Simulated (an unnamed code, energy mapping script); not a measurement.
# Spin model of GdP in the rock-salt structure from collinear orders (isotropic strain to volume × 0.97), part 2 of 2

Aim: the exchange couplings of GdP in the rock-salt structure from the energies of a few collinear orders, and the ordering temperature that they give.

r²SCAN with U = 3.9 eV on Gd f, ortho-atomic projectors; plane waves, U on orthogonalised atomic orbitals unless named otherwise, collinear spin, no spin–orbit coupling.

So far. Step 8 (Uncompensated ++− start in cell C (6 atoms)): The run ends ferrimagnetic, 2.66 meV a magnetic atom below the parallel order of its cell (energies taken at zero occupation width, not the printed F). Step 9 (Parallel start in cell D (6 atoms)): The run ends ferromagnetic. For each magnetic atom its energy differs from the parallel run of the first cell by 0.18 meV, an error that one common reference would have brought in.

### 10. Run 8 (uncompensated ++−; cell D, 6 atoms)

This order reverses 5.33 of the 12 neighbours at 4.02 Å, 1.33 of the 6 neighbours at 5.68 Å and 16 of the 24 neighbours at 6.96 Å, counted for an average magnetic atom.

Contents of input.yaml:

```yaml
crystal:
  lattice:
    - [0.0, 2.8423134849, 2.8423134849]
    - [0.0, 2.8423134849, -2.8423134849]
    - [-8.5269404546, -2.8423134849, 0.0]
  atoms:
    - { symbol: Gd, position: [0.0, 0.0, 0.0], spin: 7.0 }
    - { symbol: Gd, position: [0.333333333, 0.333333333, 0.666666667], spin: 7.0 }
    - { symbol: Gd, position: [0.666666667, 0.666666667, 0.333333333], spin: -7.0 }
    - { symbol: P, position: [0.833333333, 0.833333333, 0.666666667] }
    - { symbol: P, position: [0.166666667, 0.166666667, 0.333333333] }
    - { symbol: P, position: [0.5, 0.5, 0.0] }
magnetization:
  spin_polarized: true
kpoints:
  mp_grid: { grid: [10, 10, 10] }
hamiltonian:
  xc: r2scan
  hubbard:
    sites:
      - { species: Gd, l: f, u_eff: 3.9 }
      - { site: 0, l: f, u_eff: 3.9, starting_ns: [{ spin: up, occupation_matrix: gd1_major }, { spin: down, occupation_matrix: gd1_minor }] }
      - { site: 1, l: f, u_eff: 3.9, starting_ns: [{ spin: up, occupation_matrix: gd1_major }, { spin: down, occupation_matrix: gd1_minor }] }
      - { site: 2, l: f, u_eff: 3.9, starting_ns: [{ spin: up, occupation_matrix: gd1_minor }, { spin: down, occupation_matrix: gd1_major }] }
    projectors: ortho-atomic
    occupation_matrices:
      gd1_major:
        matrix:
          - [0.998, 0.0, 0.0, 0.0, 0.0, 0.0, 0.0]
          - [0.0, 0.998, 0.0, 0.0, 0.0, 0.0, 0.0]
          - [0.0, 0.0, 0.998, 0.0, 0.0, 0.0, 0.0]
          - [0.0, 0.0, 0.0, 0.999, 0.0, 0.0, 0.0]
          - [0.0, 0.0, 0.0, 0.0, 0.999, 0.0, 0.0]
          - [0.0, 0.0, 0.0, 0.0, 0.0, 0.998, 0.0]
          - [0.0, 0.0, 0.0, 0.0, 0.0, 0.0, 0.998]
      gd1_minor:
        matrix:
          - [0.009, 0.0, 0.0, 0.0, 0.0, 0.0, 0.0]
          - [0.0, 0.005, 0.0, 0.0, 0.0, -0.003, 0.0]
          - [0.0, 0.0, 0.005, 0.0, 0.0, 0.0, 0.003]
          - [0.0, 0.0, 0.0, 0.003, 0.0, 0.0, 0.0]
          - [0.0, 0.0, 0.0, 0.0, 0.001, 0.0, 0.0]
          - [0.0, -0.003, 0.0, 0.0, 0.0, 0.007, 0.0]
          - [0.0, 0.0, 0.003, 0.0, 0.0, 0.0, 0.007]
scf:
  occupations: { method: fermi_dirac, width: 0.12 }
output:
  eigenvalues: true
```

On the command line:

```bash
$ dft run input.yaml --threads 4 --pin off --max-ram 8192MiB --backend cpu --events-out ev --progress --plain --runs-dir out
```

The job ended after 2.6 min (4 threads of Arm Neoverse V1, shared host; peak memory 3 GiB).

The run ends ferrimagnetic, 1.41 meV a magnetic atom below the parallel order of its cell (energies taken at zero occupation width, not the printed F).

### 11. From energies to couplings

Each energy difference is a sum of couplings weighted by the pairs that the order reverses. A few near shells are fitted to the differences by least squares. Energies are those extrapolated to zero occupation width, not the free energies F.

The orders side by side; each is measured from the parallel order in the same cell and on the same mesh:

```csv
order,atoms,energy (meV a magnetic atom),moments (μB),moments kept as typed,"opposed neighbours at 4.02, 5.68, 6.96 Å"
parallel in cell A,4,0.00,7.03,yes,"0, 0, 0"
compensated +− in cell A,4,-7.52,7.05,yes,"6, 6, 12"
parallel in cell B,4,0.00,7.03,yes,"0, 0, 0"
compensated +− in cell B,4,0.03,7.03,yes,"8, 0, 16"
parallel in cell C,6,0.00,7.03,yes,"0, 0, 0"
uncompensated ++− in cell C,6,-2.66,7.04 to 7.05,yes,"6.67, 2.67, 8"
parallel in cell D,6,0.00,7.03,yes,"0, 0, 0"
uncompensated ++− in cell D,6,-1.41,7.03 to 7.04,yes,"5.33, 1.33, 16"
```

Couplings from the energies, with E = −Σ J e·e over ordered pairs:

| pair | distance (Å) | neighbours | J (meV) |
| --- | --- | --- | --- |
| Gd–Gd | 4.02 | 12 | 0.0544 |
| Gd–Gd | 5.68 | 6 | -0.630 |
| Gd–Gd | 6.96 | 24 | -0.0178 |

Adding the shell at 8.04 Å gives 0.032, -0.63, -0.015 and 0.038 meV and a mean-field temperature of 32.7 K, an exact solve that tests nothing.

In mean field these couplings order at 29.3 K, at q = (0.50, 0.50, 0.50) in fractions of the conventional cell's reciprocal vectors, and give a Curie–Weiss temperature of -27.5 K.

### 12. Ordering temperature by Monte Carlo

Mean field ignores fluctuations and overstates the ordering temperature, so the model is also sampled. The heat capacity peaks where order sets in.

Classical unit spins with these couplings on 8×8×4 copies of a cell that holds the lowest order (512 spins), heat-bath sweeps, cooled from random directions, 1009 sweeps to settle and 3027 measured at each temperature, averaged over 4 runs.

```csv
T (K),order along the lowest pattern,net moment,heat capacity (k_B a spin)
3.51,0.46,0.01,1.05
6.00,0.47,0.01,1.06
9.74,0.42,0.01,1.16
12.2,0.38,0.02,1.28
14.7,0.33,0.02,1.40
18.5,0.28,0.02,1.71
19.7,0.26,0.02,1.88
21.0,0.22,0.02,1.83
23.5,0.16,0.03,1.29
25.9,0.12,0.03,0.73
29.7,0.09,0.03,0.38
32.2,0.08,0.03,0.29
```

The smoothed heat capacity peaks at 20.2 K. The order column follows one pattern alone; equivalent domains or another pattern share the rest.

### 13. Against the first cell

The first set of orders, under r²SCAN+U (3.9 eV), isotropic strain to volume × 1, took 69 min of CPU time summed over its finished orders (seed run apart), these 67 min.

| quantity | this set | first set |
| --- | --- | --- |
| J at 4.02 Å (4.06 Å in the first set), meV | 0.0544 | 0.0560 |
| J at 5.68 Å (5.74 Å in the first set), meV | -0.630 | -0.656 |
| J at 6.96 Å (7.03 Å in the first set), meV | -0.0178 | -0.0113 |
| ordering temperature, mean field, K | 29.3 | 30.5 |
| heat-capacity peak, Monte Carlo, K | 20.2 | 21.3 |

The coupling that led in the first set goes from -0.656 to -0.630 meV.

### 14. What came out

```yaml
lowest_order_tried: compensated +− in cell A
largest_fitted_value_gd_gd_at_5p68_a: -0.630 meV
ordering_temperature_mean_field: 29.3 K
heat_capacity_peak_monte_carlo: 20.2 K
```

Of the orders tried, GdP in the rock-salt structure (isotropic strain to volume × 0.97) prefers the order “compensated +− in cell A” under r²SCAN+U (3.9 eV), with 6 of 12 neighbours at 4.02 Å, 6 of 6 neighbours at 5.68 Å and 12 of 24 neighbours at 6.96 Å opposed, and the heat capacity of the fitted model peaks near 20 K (Monte Carlo, classical spins). The largest fitted coupling is the Gd–Gd pair at 5.68 Å, antiferromagnetic at -0.63 meV. The orders also reverse pairs at 8.04 Å, which are not fitted, so the fitted values hold their part too. With 4 differences for 3 couplings the fit misses by 0.27 meV at most, a small part of the spread. In the fitted orders moments change by up to 0.32 % against the parallel run of the same cell, so their size stays put. Every order is gapless on its mesh at this level. In a metal exchange reaches farther, and a short model of fixed moments is less apt. Monte Carlo puts the peak at 0.69 of the mean-field temperature, since mean field leaves out fluctuations. In tests on simple cubic and body-centred models such peaks lay 5 to 6 % under the bulk value. On cooling, the order along the one computed pattern stays at or under 0.47: the model settles in an equivalent domain, a degenerate mixture or another order. The parallel order holds 7 μB a magnetic atom, spin 3.5; the common factor (S+1)/S would raise the classical 20.2 K to 26.0 K, a correction that often overshoots. The cell was built from a prototype and relaxed before the change was imposed without further relaxation; a distortion that needs a larger cell, or another structure that the compound may prefer, is not captured.

[Logs and program files are shortened in this print: banners, set-up blocks, solver, clock and traceback lines can be left out without a mark of their own.]

[Logs are printed without paths, hosts, clocks, repeated set-up lines and the standing remarks that a program may print on its own settings, such as how far it seeks lower states.]

[Hosts, paths, dates, database ids (printed as entryN), source tags and the programs' standing remarks are cut or masked in the printed files.]

[Where a cell is said to come from a database of computed structures, the database is the Materials Project.]
